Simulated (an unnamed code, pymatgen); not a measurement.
**Powder patterns of KScF3 with pymatgen**

Aim: the powder lines of KScF3, from the structure by a short script. The structure is made up (other elements in a known structure type) and was relaxed with DFT (PBE) in that symmetry; it need not be stable.

Library: pymatgen 2026.9.24; kinematic powder X-ray diffraction, neutral independent atoms without anomalous dispersion, Lorentz-polarisation factor of an unpolarised beam without monochromator.

## Run 1: Fe Kα (mean) X-rays, λ = 1.93735 Å

Contents of run.py:

```python
from pymatgen.analysis.diffraction.xrd import XRDCalculator
from pymatgen.core import Lattice, Structure

s = Structure.from_spacegroup(
    "P4/mmm", Lattice.tetragonal(4.31029, 4.31579),
    ["Sc", "K", "F", "F"],
    [[0, 0, 0],
     [0.5, 0.5, 0.5],
     [0.5, 0, 0],
     [0, 0, 0.5]], tol=1e-3)
print(s.composition.formula, "|", len(s), "sites | density %.3f g/cm^3" % s.density)
calc = XRDCalculator(wavelength="FeKa")
pat = calc.get_pattern(s, two_theta_range=(10, 120))
from math import pi
print("  2theta        Q        d        I  hkl")
for tt, d, i, hkls in zip(pat.x, pat.d_hkls, pat.y, pat.hkls):
    if i >= 0.1:
        print(f"{tt:8.3f} {2 * pi / d:8.4f} {d:8.4f} {i:8.2f}  " + " ".join("(" + " ".join(map(str, h["hkl"])) + ")x%d" % h["multiplicity"] for h in hkls))
```

```console
$ python run.py
```

```text
K1 Sc1 F3 | 5 sites | density 2.921 g/cm^3
  2theta        Q        d        I  hkl
  25.941   1.4559   4.3158     8.79  (0 0 1)x2
  25.975   1.4577   4.3103    17.53  (1 0 0)x4
  37.038   2.0602   3.0498   100.00  (1 0 1)x8
  37.063   2.0615   3.0478    49.91  (1 1 0)x4
  45.796   2.5238   2.4896    38.25  (1 1 1)x8
  53.346   2.9117   2.1579    40.24  (0 0 2)x2
  53.419   2.9154   2.1551    80.11  (2 0 0)x4
  60.266   3.2562   1.9296     3.01  (1 0 2)x8
  60.317   3.2587   1.9281     3.00  (2 0 1)x8
  60.334   3.2596   1.9276     3.00  (2 1 0)x8
  66.737   3.5676   1.7612    16.98  (1 1 2)x8
  66.785   3.5699   1.7600    33.88  (2 1 1)x16
  78.876   4.1204   1.5249    45.15  (2 0 2)x8
  78.936   4.1230   1.5239    22.52  (2 2 0)x4
  84.652   4.3676   1.4386     0.25  (0 0 3)x2
  84.726   4.3707   1.4376     2.02  (2 1 2)x16
  84.770   4.3725   1.4370     1.01  (2 2 1)x8
  84.785   4.3732   1.4368     0.50  (3 0 0)x4
  90.447   4.6044   1.3646     8.00  (1 0 3)x8
  90.565   4.6091   1.3632     7.99  (3 0 1)x8
  90.580   4.6097   1.3630     7.98  (3 1 0)x8
  96.247   4.8297   1.3010     3.14  (1 1 3)x8
  96.366   4.8341   1.2998     6.27  (3 1 1)x16
 102.188   5.0475   1.2448    26.64  (2 2 2)x8
 108.110   5.2512   1.1965     0.66  (2 0 3)x8
 108.187   5.2538   1.1959     0.66  (3 0 2)x8
 108.250   5.2559   1.1955     0.66  (3 2 0)x8
 114.321   5.4498   1.1529    14.02  (2 1 3)x16
 114.402   5.4523   1.1524    14.03  (3 1 2)x16
 114.451   5.4538   1.1521    14.03  (3 2 1)x16
```

Time and hardware: 1.5 s on 4 threads of Arm Neoverse V1, with other jobs on the host, peak memory 0.18 GiB.

30 lines are printed; the strongest is 101 at 37.04° (d = 3.050 Å).

## Run 2: Fe Kα (mean) X-rays, λ = 1.93735 Å

Changes to run.py:

```diff
@@ -6 +6 @@
-    ["Sc", "K", "F", "F"],
+    [{"Sc": 0.92, "K": 0.08}, {"K": 0.92, "Sc": 0.08}, "F", "F"],
```

```console
$ python run.py
```

```text
K1 Sc1 F3 | 5 sites | density 2.921 g/cm^3
  2theta        Q        d        I  hkl
  25.941   1.4559   4.3158     8.35  (0 0 1)x2
  25.975   1.4577   4.3103    16.65  (1 0 0)x4
  37.038   2.0602   3.0498   100.00  (1 0 1)x8
  37.063   2.0615   3.0478    49.91  (1 1 0)x4
  45.796   2.5238   2.4896    39.21  (1 1 1)x8
  53.346   2.9117   2.1579    40.24  (0 0 2)x2
  53.419   2.9154   2.1551    80.11  (2 0 0)x4
  60.266   3.2562   1.9296     2.82  (1 0 2)x8
  60.317   3.2587   1.9281     2.81  (2 0 1)x8
  60.334   3.2596   1.9276     2.81  (2 1 0)x8
  66.737   3.5676   1.7612    16.98  (1 1 2)x8
  66.785   3.5699   1.7600    33.88  (2 1 1)x16
  78.876   4.1204   1.5249    45.15  (2 0 2)x8
  78.936   4.1230   1.5239    22.52  (2 2 0)x4
  84.652   4.3676   1.4386     0.23  (0 0 3)x2
  84.726   4.3707   1.4376     1.87  (2 1 2)x16
  84.770   4.3725   1.4370     0.94  (2 2 1)x8
  84.785   4.3732   1.4368     0.47  (3 0 0)x4
  90.447   4.6044   1.3646     8.00  (1 0 3)x8
  90.565   4.6091   1.3632     7.99  (3 0 1)x8
  90.580   4.6097   1.3630     7.98  (3 1 0)x8
  96.247   4.8297   1.3010     3.26  (1 1 3)x8
  96.366   4.8341   1.2998     6.51  (3 1 1)x16
 102.188   5.0475   1.2448    26.64  (2 2 2)x8
 108.110   5.2512   1.1965     0.61  (2 0 3)x8
 108.187   5.2538   1.1959     0.61  (3 0 2)x8
 108.250   5.2559   1.1955     0.61  (3 2 0)x8
 114.321   5.4498   1.1529    14.02  (2 1 3)x16
 114.402   5.4523   1.1524    14.03  (3 1 2)x16
 114.451   5.4538   1.1521    14.03  (3 2 1)x16
```

Time and hardware: 1.5 s on 4 threads of Arm Neoverse V1, on a shared host, peak memory 0.18 GiB.

30 lines are printed; the strongest is 101 at 37.04° (d = 3.050 Å), with K on site 2 exchanged with Sc on site 1, x = 0.08.

## Run 3: Fe Kα (mean) X-rays, λ = 1.93735 Å

Changes to run.py:

```diff
@@ -6 +6 @@
-    [{"Sc": 0.92, "K": 0.08}, {"K": 0.92, "Sc": 0.08}, "F", "F"],
+    [{"Sc": 0.85, "K": 0.15}, {"K": 0.85, "Sc": 0.15}, "F", "F"],
```

```console
$ python run.py
```

```text
K1 Sc1 F3 | 5 sites | density 2.921 g/cm^3
  2theta        Q        d        I  hkl
  25.941   1.4559   4.3158     7.98  (0 0 1)x2
  25.975   1.4577   4.3103    15.91  (1 0 0)x4
  37.038   2.0602   3.0498   100.00  (1 0 1)x8
  37.063   2.0615   3.0478    49.91  (1 1 0)x4
  45.796   2.5238   2.4896    40.05  (1 1 1)x8
  53.346   2.9117   2.1579    40.24  (0 0 2)x2
  53.419   2.9154   2.1551    80.11  (2 0 0)x4
  60.266   3.2562   1.9296     2.66  (1 0 2)x8
  60.317   3.2587   1.9281     2.65  (2 0 1)x8
  60.334   3.2596   1.9276     2.65  (2 1 0)x8
  66.737   3.5676   1.7612    16.98  (1 1 2)x8
  66.785   3.5699   1.7600    33.88  (2 1 1)x16
  78.876   4.1204   1.5249    45.15  (2 0 2)x8
  78.936   4.1230   1.5239    22.52  (2 2 0)x4
  84.652   4.3676   1.4386     0.22  (0 0 3)x2
  84.726   4.3707   1.4376     1.75  (2 1 2)x16
  84.770   4.3725   1.4370     0.87  (2 2 1)x8
  84.785   4.3732   1.4368     0.44  (3 0 0)x4
  90.447   4.6044   1.3646     8.00  (1 0 3)x8
  90.565   4.6091   1.3632     7.99  (3 0 1)x8
  90.580   4.6097   1.3630     7.98  (3 1 0)x8
  96.247   4.8297   1.3010     3.37  (1 1 3)x8
  96.366   4.8341   1.2998     6.73  (3 1 1)x16
 102.188   5.0475   1.2448    26.64  (2 2 2)x8
 108.110   5.2512   1.1965     0.57  (2 0 3)x8
 108.187   5.2538   1.1959     0.57  (3 0 2)x8
 108.250   5.2559   1.1955     0.57  (3 2 0)x8
 114.321   5.4498   1.1529    14.02  (2 1 3)x16
 114.402   5.4523   1.1524    14.03  (3 1 2)x16
 114.451   5.4538   1.1521    14.03  (3 2 1)x16
```

It took 1.5 s on 4 threads of Arm Neoverse V1 (shared host), peak memory 0.18 GiB.

30 lines are printed; the strongest is 101 at 37.04° (d = 3.050 Å), with K on site 2 exchanged with Sc on site 1, x = 0.15.

## Run 4: Fe Kα (mean) X-rays, λ = 1.93735 Å

Changes to run.py:

```diff
@@ -6 +6 @@
-    [{"Sc": 0.85, "K": 0.15}, {"K": 0.85, "Sc": 0.15}, "F", "F"],
+    [{"Sc": 0.7, "K": 0.3}, {"K": 0.7, "Sc": 0.3}, "F", "F"],
```

```console
$ python run.py
```

```text
K1 Sc1 F3 | 5 sites | density 2.921 g/cm^3
  2theta        Q        d        I  hkl
  25.941   1.4559   4.3158     7.21  (0 0 1)x2
  25.975   1.4577   4.3103    14.36  (1 0 0)x4
  37.038   2.0602   3.0498   100.00  (1 0 1)x8
  37.063   2.0615   3.0478    49.91  (1 1 0)x4
  45.796   2.5238   2.4896    41.89  (1 1 1)x8
  53.346   2.9117   2.1579    40.24  (0 0 2)x2
  53.419   2.9154   2.1551    80.11  (2 0 0)x4
  60.266   3.2562   1.9296     2.33  (1 0 2)x8
  60.317   3.2587   1.9281     2.32  (2 0 1)x8
  60.334   3.2596   1.9276     2.32  (2 1 0)x8
  66.737   3.5676   1.7612    16.98  (1 1 2)x8
  66.785   3.5699   1.7600    33.88  (2 1 1)x16
  78.876   4.1204   1.5249    45.15  (2 0 2)x8
  78.936   4.1230   1.5239    22.52  (2 2 0)x4
  84.652   4.3676   1.4386     0.19  (0 0 3)x2
  84.726   4.3707   1.4376     1.50  (2 1 2)x16
  84.770   4.3725   1.4370     0.75  (2 2 1)x8
  84.785   4.3732   1.4368     0.37  (3 0 0)x4
  90.447   4.6044   1.3646     8.00  (1 0 3)x8
  90.565   4.6091   1.3632     7.99  (3 0 1)x8
  90.580   4.6097   1.3630     7.98  (3 1 0)x8
  96.247   4.8297   1.3010     3.61  (1 1 3)x8
  96.366   4.8341   1.2998     7.20  (3 1 1)x16
 102.188   5.0475   1.2448    26.64  (2 2 2)x8
 108.110   5.2512   1.1965     0.48  (2 0 3)x8
 108.187   5.2538   1.1959     0.48  (3 0 2)x8
 108.250   5.2559   1.1955     0.48  (3 2 0)x8
 114.321   5.4498   1.1529    14.02  (2 1 3)x16
 114.402   5.4523   1.1524    14.03  (3 1 2)x16
 114.451   5.4538   1.1521    14.03  (3 2 1)x16
```

Run time: 1.5 s on 4 threads of Arm Neoverse V1, on a shared host, peak memory 0.18 GiB.

30 lines are printed; the strongest is 101 at 37.04° (d = 3.050 Å), with K on site 2 exchanged with Sc on site 1, x = 0.3.

## Run 5: Fe Kα (mean) X-rays, λ = 1.93735 Å

Changes to run.py:

```diff
@@ -6 +6 @@
-    [{"Sc": 0.7, "K": 0.3}, {"K": 0.7, "Sc": 0.3}, "F", "F"],
+    [{"Sc": 0.6, "K": 0.4}, {"K": 0.6, "Sc": 0.4}, "F", "F"],
```

```console
$ python run.py
```

```text
K1 Sc1 F3 | 5 sites | density 2.921 g/cm^3
  2theta        Q        d        I  hkl
  25.941   1.4559   4.3158     6.71  (0 0 1)x2
  25.975   1.4577   4.3103    13.38  (1 0 0)x4
  37.038   2.0602   3.0498   100.00  (1 0 1)x8
  37.063   2.0615   3.0478    49.91  (1 1 0)x4
  45.796   2.5238   2.4896    43.14  (1 1 1)x8
  53.346   2.9117   2.1579    40.24  (0 0 2)x2
  53.419   2.9154   2.1551    80.11  (2 0 0)x4
  60.266   3.2562   1.9296     2.12  (1 0 2)x8
  60.317   3.2587   1.9281     2.11  (2 0 1)x8
  60.334   3.2596   1.9276     2.11  (2 1 0)x8
  66.737   3.5676   1.7612    16.98  (1 1 2)x8
  66.785   3.5699   1.7600    33.88  (2 1 1)x16
  78.876   4.1204   1.5249    45.15  (2 0 2)x8
  78.936   4.1230   1.5239    22.52  (2 2 0)x4
  84.652   4.3676   1.4386     0.17  (0 0 3)x2
  84.726   4.3707   1.4376     1.34  (2 1 2)x16
  84.770   4.3725   1.4370     0.67  (2 2 1)x8
  84.785   4.3732   1.4368     0.33  (3 0 0)x4
  90.447   4.6044   1.3646     8.00  (1 0 3)x8
  90.565   4.6091   1.3632     7.99  (3 0 1)x8
  90.580   4.6097   1.3630     7.98  (3 1 0)x8
  96.247   4.8297   1.3010     3.77  (1 1 3)x8
  96.366   4.8341   1.2998     7.52  (3 1 1)x16
 102.188   5.0475   1.2448    26.64  (2 2 2)x8
 108.110   5.2512   1.1965     0.43  (2 0 3)x8
 108.187   5.2538   1.1959     0.43  (3 0 2)x8
 108.250   5.2559   1.1955     0.43  (3 2 0)x8
 114.321   5.4498   1.1529    14.02  (2 1 3)x16
 114.402   5.4523   1.1524    14.03  (3 1 2)x16
 114.451   5.4538   1.1521    14.03  (3 2 1)x16
```

Run time: 1.5 s on 4 threads of Arm Neoverse V1, with other jobs on the host, peak memory 0.18 GiB.

30 lines are printed; the strongest is 101 at 37.04° (d = 3.050 Å), with K on site 2 exchanged with Sc on site 1, x = 0.4.

**Reading.** The cell of run 1 is tetragonal, P4/mmm. In the true structure no condition holds for general hkl: the lattice is primitive. The space group sets no further condition on zones or rows. Absences alone leave P4, P-4, P4/m, P422, P4mm, P-42m, P-4m2 and P4/mmm; intensities must choose among them.

[Logs are printed without paths, hosts, clocks, repeated set-up lines and the standing remarks that a program may print on its own settings, such as how far it seeks lower states.]

[A formula made up here can match a known compound.]
